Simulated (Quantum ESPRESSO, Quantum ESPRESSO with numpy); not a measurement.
## Band extrema and thermoelectric coefficients of PbS

How do electrons and holes move in PbS? Find the band edges, their curvature and the transport coefficients against doping.

Main program and level: Quantum ESPRESSO 7.5; DFT PBEsol, scalar-relativistic, plane waves, GBRV ultrasoft pseudopotentials.

Most raw output is cut from this account.

### Step 1. Set-up

Symmetry: Fm-3m, No. 225, cubic system. Conventional cell: a = 5.936 Å, b = 5.936 Å, c = 5.936 Å, α = 90.00°, β = 90.00°, γ = 90.00°. S has 6 Pb at 2.97 Å nearest. Pb has 6 S at 2.97 Å nearest. Farther neighbours and most contacts between anions are not listed.

### Step 2. A first look on a coarse mesh

A cheap first run: it tells metal from semiconductor and sets the mesh and the occupations of what follows.

Input file probe.in:

```
&control
   calculation = 'scf'
   prefix = 'x'
   outdir = './tmp'
   pseudo_dir = './pseudo'
   tprnfor = .true.
   tstress = .true.
   verbosity = 'high'
/
&system
   ibrav = 0
   nat = 2
   ntyp = 2
   ecutwfc = 40.0
   ecutrho = 240.0
   occupations = 'smearing'
   smearing = 'gaussian'
   degauss = 0.01
/
&electrons
   conv_thr = 1.0d-07
   mixing_beta = 0.7
   electron_maxstep = 100
/
ATOMIC_SPECIES
 S      32.0600  S.upf
 Pb    207.2000  Pb.upf
CELL_PARAMETERS angstrom
     0.000000000    2.968000000    2.968000000
     2.968000000    0.000000000    2.968000000
     2.968000000    2.968000000    0.000000000
ATOMIC_POSITIONS crystal
 S      0.000000000   0.000000000   0.000000000
 Pb     0.500000000   0.500000000   0.500000000
K_POINTS automatic
 6 6 6 0 0 0
```

Started as:

```
$ OMP_NUM_THREADS=1 mpirun -n 4 pw.x -nk 4 -in probe.in > probe.out
```

Wall time 3.1 s (4 MPI ranks of AMD EPYC 9R14 (Zen 4), shared host); peak memory 0.08 GiB.

This step gave:

| Item | Value |
| --- | --- |
| free energy | -2557.5961 eV |
| energy per atom | -1278.7978 eV |
| volume per atom | 26.15 Å³ |
| pressure | -1.148 GPa |
| gap on the ground-state mesh | 0.2695 eV |

The cell starts stretched (-1.1 GPa), and the mesh shows a gap of 0.27 eV.

### Step 3. Relaxation

Band edges move by tens of meV for each per cent of volume, so cell and ions are relaxed before anything is read from the bands.

Input file relax.in:

```
&control
   calculation = 'vc-relax'
   prefix = 'x'
   outdir = './tmp'
   pseudo_dir = './pseudo'
   tprnfor = .true.
   tstress = .true.
   forc_conv_thr = 2.0d-05
   etot_conv_thr = 1.0d-07
   nstep = 40
/
&system
   ibrav = 0
   nat = 2
   ntyp = 2
   ecutwfc = 40.0
   ecutrho = 240.0
   occupations = 'smearing'
   smearing = 'gaussian'
   degauss = 0.002
/
&electrons
   conv_thr = 1.0d-11
   mixing_beta = 0.7
   electron_maxstep = 100
/
&ions
/
&cell
   press_conv_thr = 0.1
/
ATOMIC_SPECIES
 S      32.0600  S.upf
 Pb    207.2000  Pb.upf
CELL_PARAMETERS angstrom
     0.000000000    2.968000000    2.968000000
     2.968000000    0.000000000    2.968000000
     2.968000000    2.968000000    0.000000000
ATOMIC_POSITIONS crystal
 S      0.000000000   0.000000000   0.000000000
 Pb     0.500000000   0.500000000   0.500000000
K_POINTS automatic
 10 10 10 0 0 0
```

Started as:

```
$ OMP_NUM_THREADS=1 mpirun -n 4 pw.x -nk 4 -in relax.in > relax.out
```

It took 22 s on 4 MPI ranks; peak memory 0.09 GiB.

Step by step:

```csv
step,energy less that of the first step (eV),largest force (eV/Å),volume (Å³)
1,0.0000,0.0000,52.29
2,-0.0017,0.0000,52.00
3,-0.0033,0.0000,51.56
4,-0.0035,0.0000,51.29
5,-0.0035,0.0000,51.29
6,-0.0034,0.0000,51.29
```

```csv
"conventional cell, symmetrised",before,after,change
a (Å),5.936,5.898,-0.6 %
b (Å),5.936,5.898,-0.6 %
c (Å),5.936,5.898,-0.6 %
volume (Å³/atom),26.15,25.65,-1.9 %
```

The relaxed structure:

```xyz
2
Lattice="0.0000 2.9490 2.9490 2.9490 0.0000 2.9490 2.9490 2.9490 0.0000" Properties=species:S:1:pos:R:3 pbc="T T T"
S     0.0000    0.0000    0.0000
Pb    2.9490    2.9490    2.9490
```

This step gave:

```
free energy                  : -2557.5967 eV
energy per atom              : -1278.7984 eV
volume per atom              : 25.65 Å³
pressure                     : 0.006000 GPa
gap on the ground-state mesh : 0.1937 eV
```

The cell shrank by 1.9 % in volume.

### Step 4. Ground state

The self-consistent density of the unstrained cell, on which its band runs build.

Input file scf.in:

```
&control
   calculation = 'scf'
   prefix = 'x'
   outdir = './tmp'
   pseudo_dir = './pseudo'
   tprnfor = .true.
   tstress = .true.
/
&system
   ibrav = 0
   nat = 2
   ntyp = 2
   ecutwfc = 40.0
   ecutrho = 240.0
   occupations = 'smearing'
   smearing = 'gaussian'
   degauss = 0.002
/
&electrons
   conv_thr = 1.0d-12
   mixing_beta = 0.7
   electron_maxstep = 100
/
ATOMIC_SPECIES
 S      32.0600  S.upf
 Pb    207.2000  Pb.upf
CELL_PARAMETERS angstrom
     0.000000000    2.949017855    2.949017855
     2.949017855    0.000000000    2.949017855
     2.949017855    2.949017855    0.000000000
ATOMIC_POSITIONS crystal
 S      0.000000000   0.000000000   0.000000000
 Pb     0.500000000   0.500000000   0.500000000
K_POINTS automatic
 10 10 10 0 0 0
```

Started as:

```
$ OMP_NUM_THREADS=1 mpirun -n 4 pw.x -nk 4 -in scf.in > scf.out
```

Wall time 6.6 s (4 MPI ranks); peak memory 0.08 GiB.

This step gave:

- pressure: 0.007000 GPa

The run ends at a pressure of 0.01 GPa.

### Step 5. Band mesh and path

Transport needs the bands over the whole zone. They are solved at fixed density on 18×18×18 points, with empty bands.

nscf.in, as its differences from scf.in of step 4:

```diff
@@ -1,3 +1,4 @@
 &control
-   calculation = 'scf'
+  verbosity = 'high'
+   calculation = 'nscf'
    prefix = 'x'
@@ -5,6 +6,5 @@
    pseudo_dir = './pseudo'
-   tprnfor = .true.
-   tstress = .true.
 /
 &system
+  nbnd = 18
    ibrav = 0
@@ -19,2 +19,4 @@
 &electrons
+  diago_full_acc = .true.
+  diago_thr_init = 1.0d-9
    conv_thr = 1.0d-12
@@ -34,2 +36,2 @@
 K_POINTS automatic
- 10 10 10 0 0 0
+ 18 18 18 0 0 0
```

Started as:

```
$ OMP_NUM_THREADS=1 mpirun -n 4 pw.x -nk 4 -in nscf.in > nscf.out
```

It took 21 s on 4 MPI ranks; peak memory 0.08 GiB.

This step gave:

```
gap on the band mesh : 0.1937 eV
```

### Step 6. Bands along a path

Eigenvalues along a path through the zone show the dispersion between the points of the mesh.

A path through the symmetry points, for the eye.

bands.in, as its differences from nscf.in of step 5:

```diff
@@ -2,3 +2,3 @@
   verbosity = 'high'
-   calculation = 'nscf'
+   calculation = 'bands'
    prefix = 'x'
@@ -35,3 +35,12 @@
  Pb     0.500000000   0.500000000   0.500000000
-K_POINTS automatic
- 18 18 18 0 0 0
+K_POINTS crystal
+ 50
+   0.000000000  0.000000000  0.000000000 1
+   0.062500000  0.000000000  0.062500000 1
+   0.125000000  0.000000000  0.125000000 1
+   0.187500000  0.000000000  0.187500000 1
+   0.250000000  0.000000000  0.250000000 1
+   0.312500000  0.000000000  0.312500000 1
+   0.375000000  0.000000000  0.375000000 1
+   0.437500000  0.000000000  0.437500000 1
+      [... 42 more points cut here ...]
```

Started as:

```
$ OMP_NUM_THREADS=1 mpirun -n 4 pw.x -nk 4 -in bands.in > bands.out
```

Elapsed: 5.8 s, on 4 MPI ranks; peak memory 0.09 GiB; 22 s of CPU time.

The electronic bands at the labelled points (eV, zero at the Fermi or highest occupied level of the dense run; v1 is the highest filled band, c1 the lowest empty one):

```csv
point,v3,v2,v1,c1,c2,c3,c4
Γ,-2.37,-2.37,-2.37,5.10,5.10,5.10,6.45
halfway,-3.06,-3.06,-1.91,2.26,4.42,4.78,4.78
X,-5.51,-3.69,-3.69,3.53,5.47,5.59,5.59
halfway,-5.40,-3.55,-3.39,3.60,5.07,5.31,5.43
U,-5.08,-3.17,-2.69,3.14,3.99,4.91,5.99
jump to K,-5.08,-3.17,-2.69,3.14,3.99,4.91,5.99
halfway,-3.34,-1.88,-0.70,1.24,2.31,3.93,7.33
Γ,-2.37,-2.37,-2.37,5.10,5.10,5.10,6.45
halfway,-2.20,-2.20,-1.32,2.15,3.03,3.03,6.58
L,-1.96,-1.96,-0.10,0.10,1.74,1.74,7.99
halfway,-3.69,-3.25,-1.14,1.33,3.23,3.88,7.75
W,-4.71,-4.71,-1.17,1.99,4.48,4.48,7.98
halfway,-5.29,-4.02,-2.60,3.82,3.85,5.16,6.24
X,-5.51,-3.69,-3.69,3.53,5.47,5.59,5.59
```

On this path the gap is direct, 0.19 eV, with the valence top at L and the conduction bottom at L.

### Step 7. Effective masses

The curvature is taken from levels at small steps around each extremum, in 13 directions and at two step lengths.

bands.in: that of step 6 with these lines changed.

```diff
@@ -36,11 +36,11 @@
 K_POINTS crystal
- 50
-   0.000000000  0.000000000  0.000000000 1
-   0.062500000  0.000000000  0.062500000 1
-   0.125000000  0.000000000  0.125000000 1
-   0.187500000  0.000000000  0.187500000 1
-   0.250000000  0.000000000  0.250000000 1
-   0.312500000  0.000000000  0.312500000 1
-   0.375000000  0.000000000  0.375000000 1
-   0.437500000  0.000000000  0.437500000 1
-      [... 42 more points cut here ...]
+ 106
+   0.000000000  0.000000000 -0.500000000 1
+   0.000000000  0.018774031 -0.481225969 1
+   0.018774031  0.000000000 -0.481225969 1
+   0.018774031  0.018774031 -0.500000000 1
+   0.013275244  0.013275244 -0.473449511 1
+  -0.013275244  0.013275244 -0.500000000 1
+   0.013275244  0.026550489 -0.486724756 1
+  -0.013275244  0.000000000 -0.486724756 1
+      [... 98 more points cut here ...]
```

Run time: 9.6 s. Hardware: 4 MPI ranks; peak memory 0.09 GiB; 38 s of CPU time.

This step gave:

| Quantity | Value |
| --- | --- |
| gap | 0.1937 eV |
| least direct gap at the extrema | 0.1937 eV |

Principal masses from central differences at 0.008 and 0.03 1/Å; none where several bands meet, where no mass tensor could be fitted or where the gap at the point is too small for a parabola; 0.04 and 0.08 1/Å away from Γ, extrapolated to zero step, since the plane-wave count jumps with k. Band extrema:

```csv
band,point,k1,k2,k3,valleys in the zone,degeneracy,E - E_VBM (eV),direct gap there (eV),m1 (m_e),m2 (m_e),m3 (m_e),DOS mass of one valley (m_e),conductivity mass (m_e),non-parabolicity (1/eV)
conduction,L,0,0,-0.5,4,1,0.1937,0.1937,0.0841,0.149,0.149,0.123,0.119,1.6
valence,L,0,0,-0.5,4,1,0,0.1937,0.0925,0.108,0.108,0.103,0.102,1.6
```

Cartesian directions of the cell. Directional masses, by row:

```csv
band,point,branch from the edge,offset from the edge (eV),m along 100 (m_e),m along 010 (m_e),m along 001 (m_e),m along 110 (m_e),m along 101 (m_e),m along 011 (m_e),m along 111 (m_e)
conduction,L,1,0,0.123,0.123,0.123,0.0983,0.147,0.147,0.135
valence,L,1,0,0.106,0.106,0.106,0.097,0.107,0.107,0.105
```

The band alignment (eV, zero at the valence-band maximum):

```csv
,energy (eV)
conduction L,0.19
valence L,0.00
```

The refined gap is 0.194 eV, within a few meV of the value on the ground-state mesh. Spin–orbit coupling is left out, and with these heavy atoms it can move the edges and change the masses.

### Step 8. Boltzmann transport at constant relaxation time

Boltzmann transport with one relaxation time: doping only moves the chemical potential, and τ drops out of the Seebeck and Hall coefficients.

This step: DFT PBEsol, scalar-relativistic, plane waves, GBRV ultrasoft pseudopotentials (Quantum ESPRESSO with numpy post-processing).

Numbers from this step:

```yaml
hole_density_of_states_mass_at_300_k: 0.299 m_e, all valleys
electron_density_of_states_mass_at_300_k: 0.35 m_e, all valleys; rough where light
gap_used: 0.1937 eV
```

Rigid bands, constant relaxation time; rows that the mesh does not resolve are left out; x, y and z agree. Transport, by row, the first 40 of 43 rows:

```csv
T (K),"doping (cm^-3, + holes)",mu - E_VBM (eV),S x (uV/K),sigma/tau x (1/(Ω m s)),kappa_e/tau x (W/(m K s)),S² sigma/tau x (W/(m K² s)),"R_H, B along z (cm³/C)",Lorenz number (1e-8 V²/K²),conductivity mass (m_e),minority/majority carriers,mean S with tau ~ 1/DOS (uV/K)
300,-1.00e21,0.7379,-25.1,8.83e19,6.46e14,5.57e10,-0.00448,2.44,0.319,1.60e-15,-4.3
300,-3.00e20,0.5063,-39.9,3.28e19,2.38e14,5.22e10,-0.0178,2.42,0.257,4.30e-11,-10.2
300,-1.00e20,0.3715,-62.5,1.33e19,9.39e13,5.20e10,-0.0577,2.35,0.212,2.40e-8,-20.2
300,-3.00e19,0.2787,-107.7,4.78e18,3.10e13,5.54e10,-0.203,2.16,0.177,2.80e-6,-59.9
300,-3.00e18,0.1843,-265.4,5.48e17,3.36e12,3.86e10,-2.05,2.05,0.154,0.0011,-203.3
300,-1.00e18,0.153,-343.3,1.89e17,1.88e12,2.23e10,-5.88,3.32,0.151,0.011,-277.8
300,1.00e18,0.0341,326.3,2.20e17,1.93e12,2.34e10,6.02,2.92,0.129,0.011,270.1
300,3.00e18,0.0021,246,6.39e17,3.84e12,3.86e10,2.07,2.01,0.133,0.001,189
300,1.00e20,-0.2002,56.2,1.44e19,1.03e14,4.54e10,0.0576,2.4,0.196,1.30e-8,10.6
300,3.00e20,-0.332,41.9,3.32e19,2.49e14,5.84e10,0.0168,2.5,0.254,2.60e-11,-1.6
300,1.00e21,-0.5069,47.3,8.91e19,6.95e14,1.99e11,0.00384,2.6,0.316,8.80e-15,-10.7
600,-1.00e21,0.7287,-50.4,8.75e19,1.27e15,2.22e11,-0.00445,2.43,0.322,1.10e-8,-10.8
600,-3.00e20,0.4929,-78.7,3.22e19,4.56e14,1.99e11,-0.0178,2.36,0.263,3.40e-6,-24
600,-1.00e20,0.3512,-120.7,1.27e19,1.72e14,1.84e11,-0.0577,2.26,0.223,1.60e-4,-53.6
600,-3.00e19,0.2458,-186.8,4.33e18,6.30e13,1.51e11,-0.197,2.43,0.196,0.004,-114.5
600,-1.00e19,0.176,-230.5,1.66e18,4.85e13,8.80e10,-0.496,4.89,-,0.044,-153.2
600,-3.00e18,0.1241,-148.1,8.69e17,6.87e13,1.91e10,-0.487,13.2,-,0.29,-80
600,-1.00e18,0.1024,-46.8,7.67e17,7.58e13,1.68e9,-0.0859,16.5,-,0.65,-1.7
600,-1.00e17,0.092,10.4,7.60e17,7.64e13,82100000,0.171,16.7,-,0.96,39
600,1.00e17,0.0896,23.2,7.62e17,7.62e13,4.11e8,0.228,16.7,-,0.96,47.9
600,1.00e18,0.0791,78.3,7.88e17,7.41e13,4.83e9,0.461,15.7,-,0.65,84.4
600,3.00e18,0.0573,167.1,9.31e17,6.52e13,2.60e10,0.735,11.7,-,0.29,137.8
600,1.00e19,0.0042,222.7,1.86e18,4.79e13,9.21e10,0.536,4.3,-,0.042,153.3
600,3.00e19,-0.0683,174.1,4.82e18,7.14e13,1.46e11,0.202,2.47,0.176,0.0036,96.6
600,1.00e20,-0.1771,116.1,1.35e19,2.02e14,1.82e11,0.0579,2.5,0.209,1.30e-4,35.4
600,3.00e20,-0.311,90.7,3.24e19,5.36e14,2.67e11,0.0168,2.75,0.261,3.40e-6,3.2
600,1.00e21,-0.4859,84.4,8.82e19,1.35e15,6.29e11,0.00385,2.56,0.319,3.40e-8,-5.4
900,-1.00e21,0.7132,-75.7,8.62e19,1.88e15,4.94e11,-0.0044,2.42,0.327,3.30e-6,-17.9
900,-3.00e20,0.4704,-115.7,3.12e19,6.60e14,4.17e11,-0.0176,2.35,0.271,2.50e-4,-42.3
900,-1.00e20,0.3178,-166.8,1.20e19,2.80e14,3.33e11,-0.0557,2.6,0.236,0.0053,-82.8
900,-3.00e19,0.1993,-193.3,4.51e18,2.33e14,1.69e11,-0.14,5.75,-,0.074,-107.5
900,-1.00e19,0.1334,-110.6,2.84e18,3.05e14,3.48e10,-0.11,11.9,-,0.36,-51.8
900,-3.00e18,0.1037,-29,2.60e18,3.28e14,2.19e9,-0.0186,14,-,0.73,-2
900,-1.00e18,0.0949,-1.7,2.58e18,3.30e14,7780000,0.0148,14.2,-,0.9,13.7
900,-1.00e17,0.0909,10.7,2.58e18,3.30e14,2.94e8,0.0299,14.2,-,0.99,20.7
900,1.00e17,0.09,13.4,2.58e18,3.30e14,4.66e8,0.0333,14.2,-,0.99,22.3
900,1.00e18,0.086,25.8,2.59e18,3.29e14,1.72e9,0.0482,14.1,-,0.9,29.1
900,3.00e18,0.0771,52.5,2.62e18,3.27e14,7.24e9,0.0798,13.8,-,0.73,43.7
900,1.00e19,0.0474,129.3,2.94e18,3.03e14,4.91e10,0.155,11.5,-,0.35,82.7
900,3.00e19,-0.0188,200.6,4.76e18,2.46e14,1.92e11,0.152,5.73,-,0.074,107.4
```

Mean of the diagonal. Table of Seebeck coefficient by p-type doping:

```csv
p-type doping (cm^-3),300 K (μV/K),600 K (μV/K),900 K (μV/K)
1.0e17,-,23.2,13.4
1.0e18,326,78.3,25.8
3.0e18,246,167,52.5
1.0e19,-,223,129
3.0e19,-,174,201
1.0e20,56.2,116,177
3.0e20,41.9,90.7,142
1.0e21,47.3,84.4,115
```

The density of states has structure finer than the step of the table below, so its rows give means over 0.1 eV, whole bins alone (the curve runs from -1.5 to 1.68 eV). Peaks (eV: height): -1.08: 3.14.

Density of states against energy, zero at the valence-band maximum; means over each step:

energy (eV), density of states (states/eV/cell) and a bar:
```
     -1.4       1.00 #############
     -1.3       1.16 ################
     -1.2       1.45 ###################
     -1.1       2.25 ##############################
     -1.0       1.42 ###################
     -0.9       1.03 ##############
     -0.8       0.85 ###########
     -0.7       0.72 ##########
     -0.6       0.63 ########
     -0.5       0.33 ####
     -0.4       0.16 ##
     -0.3       0.09 #
     -0.2       0.05 #
     -0.1       0.02 
      0.0       0.00 
      0.1       0.00 
      0.2       0.01 
      0.3       0.03 
      0.4       0.06 #
      0.5       0.10 #
      0.6       0.14 ##
      0.7       0.19 ###
      0.8       0.25 ###
      0.9       0.33 ####
      1.0       0.41 ######
      1.1       0.55 #######
      1.2       0.69 #########
      1.3       0.76 ##########
      1.4       0.84 ###########
      1.5       0.90 ############
      1.6       0.96 #############
```

The hot, lightly doped rows show conduction by both carriers. Its onset is set by the gap, which a semilocal level does not get right.

Settings: bands on 18×18×18 points, 1247 star functions (5 a point), sums on 108×108×108; no shift of the gap.

The thermal density-of-states mass of electrons, 0.35 mₑ, differs from 0.31 mₑ from the curvature and the valley count: higher valleys or non-parabolic bands add states within kT.

### Step 9. What came out

```json
{"gap": "0.194 eV, direct", "valence-band maximum": "L", "conduction-band minimum": "L", "electron masses (mₑ)": "0.0841, 0.149, 0.149", "electron valleys": "4", "hole masses (mₑ)": "0.0925, 0.108, 0.108", "hole valleys": "4"}
```

In words: PbS has a direct gap of 0.19 eV at this level, from L to L, with conductivity masses of 0.12 mₑ (from the curvature) for electrons and 0.10 mₑ for holes. The conduction valley is anisotropic: its heaviest mass is 1.8 times its lightest. It turns non-parabolic quickly (1.6 per eV), so the mass rises with filling. At 1e20 cm⁻³ and 300 K the power factor over τ is about equal for electrons and holes. At low doping and high temperature, carriers excited across this gap cut the Seebeck coefficient and raise the Lorenz number. Semilocal functionals usually give gaps that are too small, and light masses that are too light along with them. Spin–orbit coupling is left out, which can shift and split bands of the heavier elements.

[Launcher and loader lines and one remark on files are left out of these logs.]

[Logs are printed without paths, hosts, clocks, repeated set-up lines and the standing remarks that a program may print on its own settings, such as how far it seeks lower states.]

[Hosts, paths, dates, database ids (printed as entryN), source tags and the programs' standing remarks are cut or masked in the printed files.]
